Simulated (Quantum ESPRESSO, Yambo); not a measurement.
# Converging GW for Te2W (2H monolayer) in Yambo, part 2 of 2

Wanted: a converged G0W0 gap of Te2W (2H monolayer), or an estimate of the limit.

Quantum ESPRESSO 7.5 and Yambo 5.3.0; PBE and many-body steps on it, plane waves. Known limits of the many-body steps: not at the basis limit; no spin-orbit coupling.

So far. Step 2 (Empty states on the mesh, 6×6×1 mesh, 279 bands): On this mesh the gap is 1.052 eV. Step 4 (82 bands, 81.6 eV): The gap on the mesh goes from 1.05 eV to 1.76 eV, a correction of +0.71 eV.

**5. 146 bands, 108.8 eV**

Level of this step: G0W0 on PBE, plane waves, norm-conserving pseudopotentials (Yambo).

File gw2.in:

```
HF_and_locXC
gw0
dyson
ppa
em1d
rim_cut
rim_w
RandQpts= 3000000
RandGvec= 100 RL
CUTGeo= "slab z"
RandGvecW= 9 RL
EXXRLvcs= 88 Ry
VXCRLvcs= 352 Ry
Chimod= "HARTREE"
% BndsRnXp
 1 | 146 |
%
NGsBlkXp= 8 Ry
% LongDrXp
 1 | 1 | 0 |
%
% GbndRnge
 1 | 146 |
%
DysSolver= "n"
ExtendOut
PPAPntXp= 27.21138 eV
% QPkrange
 7 | 7 | 30 | 33 |
 1 | 1 | 30 | 33 |
%
```

Started as:

```sh
> OMP_NUM_THREADS=1 mpirun -n 4 yambo -F gw2.in -J gw2 -C gw2 > gw2.log
```

Output:

```text
 Yambo, version 5.3.0

 [02] CORE Variables Setup
 =========================

  [... cell, symmetries and grids as in the set-up ...]

  [02.05] Energies & Occupations
  ==============================

  [X] === General ===
  [X] Electronic Temperature                        :  0.000000  0.000000 [eV K]
  [X] Bosonic    Temperature                        :  0.000000  0.000000 [eV K]
  [X] Finite Temperature mode                       : no
  [X] El. density                                   :  0.33169E+24 [cm-3]
  [X] Fermi Level                                   :  2.903854 [eV]

  [X] === Gaps and Widths ===
  [X] Conduction Band Min                           :  1.051632 [eV]
  [X] Valence Band Max                              :  0.000000 [eV]
  [X] Filled Bands                                  :  31
  [X] Empty Bands                                   :   32  279
  [X] Direct Gap                                    :  1.051632 [eV]
  [X] Direct Gap localized at k                     :   7
  [X] Indirect Gap                                  :  1.051632 [eV]
  [X] Indirect Gap between kpts                     :   7   7
  [X] Last valence band width                       :  0.859828 [eV]
  [X] 1st conduction band width                     :  1.956923 [eV]

 [03] Transferred momenta grid and indexing
 ==========================================

 IBZ Q-points                                      :   7
 BZ  Q-points                                      :   36

 K/Q-points units:
 rlu = crystal or reduced units; cc = cartesian coordinates; iku = interal k-units

 Q [1]          [rlu]:  0.000000  0.000000  0.000000
 Q [2]          [rlu]: -0.18143E-16  0.16667       0.0000
 Q [3]          [rlu]: -0.36286E-16  0.33333       0.0000
[...]
RL volume               :  0.196647 [a.u.]
  Integrated volume       :  0.196638 [a.u.]

  [09.03] RIM integrals
  =====================

  Comparison between head Wc = W - v averages: < Wc > [au] RIM-W/RIM

   < -Wc [Q = 1] > 0.427410E-1 0.849155E-4 * < -Wc [Q = 2] > 0.005414 0.005231
   < -Wc [Q = 3] > 0.967856E-3 0.949689E-3 * < -Wc [Q = 4] > 0.331145E-3 0.327780E-3
   < -Wc [Q = 5] > 0.001404 0.001371 * < -Wc [Q = 6] > 0.465469E-3 0.460379E-3
   < -Wc [Q = 7] > 0.224334E-3 0.222839E-3

  Comparison between head Wc = W - v averages: < Wc > [au] RIM-W/RIM

   < -Wc [G = 1,G`=0] > 0.427410E-1 0.849155E-4 * < -Wc [G = 2,G`=0] >-0.002462 0.000000
   < -Wc [G = 3,G`=0] >-0.002462 0.000000 * < -Wc [G = 4,G`=0] >-0.347973E-4  0.00000
   < -Wc [G = 5,G`=0] >-0.347973E-4  0.00000 * < -Wc [G = 6,G`=0] > 0.175139E-3  0.00000
   < -Wc [G = 7,G`=0] > 0.175139E-3  0.00000 * < -Wc [G = 8,G`=0] >-0.175759E-4  0.00000
   < -Wc [G = 9,G`=0] >-0.175759E-4  0.00000

 [10] G0W0 (W PPA)
 =================

 [  GW  ] Bands range     :    1  146
 [GW/PPA] G damping       :  0.100000 [eV]

 QP @ state[ 1 ] K range:  1  1
 QP @ state[ 1 ] b range:   30   33
 QP @ state[ 2 ] K range:   7   7
 QP @ state[ 2 ] b range:   30   33

  Sc/G bands                                       :    1  146
  Sc/G damping                                     :  0.100000 ev
  Sc bands terminator                              : no
  Sx RL components                                 :  17501

  QP @ state[ 1 ] K range                          :  1  1
  QP @ state[ 1 ] b range                          :   30   33
  QP @ state[ 2 ] K range                          :   7   7
  QP @ state[ 2 ] b range                          :   30   33
  GF energies kind                                 : Perdew, Burke & Ernzerhof(X)+Perdew, Burke & Ernzerhof(C)
  GF WF`s kind                                     : Perdew, Burke & Ernzerhof(X)+Perdew, Burke & Ernzerhof(C)
  Xs energies kind                                 : Perdew, Burke & Ernzerhof(X)+Perdew, Burke & Ernzerhof(C)
  Xs WF`s kind                                     : Perdew, Burke & Ernzerhof(X)+Perdew, Burke & Ernzerhof(C)

 [14] Game Over & Game summary
```

Numbers from this step:

```yaml
g0w0_gap_on_the_points_computed: 1.742 eV
starting_gap_on_the_mesh: 1.052 eV
k_of_the_valence_top: 0.3333, 0.3333, 0
k_of_the_conduction_bottom: 0.3333, 0.3333, 0
least_direct_g0w0_gap_on_the_computed_points: 1.742 eV
z_at_the_valence_top: 0.7327
z_at_the_conduction_bottom: 0.7270
```

Against G0W0 in Yambo (6×6×1 mesh, 82 bands, screening to 81.6 eV, Godby-Needs plasmon pole), the gap moves by −0.023 eV.

**6. 279 bands, 136.1 eV**

gw3.in, as its differences from gw2.in of step 5:

```diff
@@ -15,5 +15,5 @@
 % BndsRnXp
- 1 | 146 |
+ 1 | 279 |
 %
-NGsBlkXp= 8 Ry
+NGsBlkXp= 10 Ry
 % LongDrXp
@@ -22,3 +22,3 @@
 % GbndRnge
- 1 | 146 |
+ 1 | 279 |
 %
```

Started as:

```sh
> OMP_NUM_THREADS=1 mpirun -n 4 yambo -F gw3.in -J gw3 -C gw3 > gw3.log
```

Output:

```text
 Yambo, version 5.3.0

 [02] CORE Variables Setup
 =========================

  [... cell, symmetries and grids as in the set-up ...]

  [02.05] Energies & Occupations
  ==============================

  [X] === General ===
  [X] Electronic Temperature                        :  0.000000  0.000000 [eV K]
  [X] Bosonic    Temperature                        :  0.000000  0.000000 [eV K]
  [X] Finite Temperature mode                       : no
  [X] El. density                                   :  0.33169E+24 [cm-3]
[...]
QP @ state[ 1 ] b range                          :   30   33
  QP @ state[ 2 ] K range                          :   7   7
  QP @ state[ 2 ] b range                          :   30   33
  GF energies kind                                 : Perdew, Burke & Ernzerhof(X)+Perdew, Burke & Ernzerhof(C)
  GF WF`s kind                                     : Perdew, Burke & Ernzerhof(X)+Perdew, Burke & Ernzerhof(C)
  Xs energies kind                                 : Perdew, Burke & Ernzerhof(X)+Perdew, Burke & Ernzerhof(C)
  Xs WF`s kind                                     : Perdew, Burke & Ernzerhof(X)+Perdew, Burke & Ernzerhof(C)

 [14] Game Over & Game summary
```

This step gave:

```
G0W0 gap on the points computed              : 1.714 eV
starting gap on the mesh                     : 1.052 eV
k of the valence top                         : 0.3333, 0.3333, 0
k of the conduction bottom                   : 0.3333, 0.3333, 0
least direct G0W0 gap on the computed points : 1.714 eV
```

Against G0W0 in Yambo (6×6×1 mesh, 146 bands, screening to 108.8 eV, Godby-Needs plasmon pole), the gap moves by −0.027 eV.

**7. Side by side**

```csv
run,mesh,bands,screening cutoff (eV),DFT gap (eV),gap on the mesh (eV),direct (eV)
"82 bands, 81.6 eV",6×6×1,82,81.6,1.052,1.764,1.764
"146 bands, 108.8 eV",6×6×1,146,108.8,1.052,1.742,1.742
"279 bands, 136.1 eV",6×6×1,279,136.1,1.052,1.714,1.714
```

**8. What came out**

| Quantity | Value |
| --- | --- |
| 82 bands, 81.6 eV | 1.764 eV |
| 146 bands, 108.8 eV | 1.742 eV |
| 279 bands, 136.1 eV | 1.714 eV |
| known limits | not at the basis limit; no spin-orbit coupling |

What this shows: From the first rung to the last the gap moves by −0.05 eV. The steps are not yet shrinking, so no limit is drawn. In the G0W0 runs levels were corrected at 2 k points alone, so a gap called «on the mesh» is the least over those, and an edge elsewhere would be missed. The many-body steps are scalar-relativistic: spin-orbit coupling is not in them.

[Paths, hosts, dates, memory and timing lines, banners, echoed tables and standing remarks are left out of the program output.]

[Logs are printed without paths, hosts, clocks, repeated set-up lines and the standing remarks that a program may print on its own settings, such as how far it seeks lower states.]

[Runs of the session that timed out or met a known fault of the program may be left out.]

[Hosts, paths, dates, database ids (printed as entryN), source tags and the programs' standing remarks are cut or masked in the printed files.]
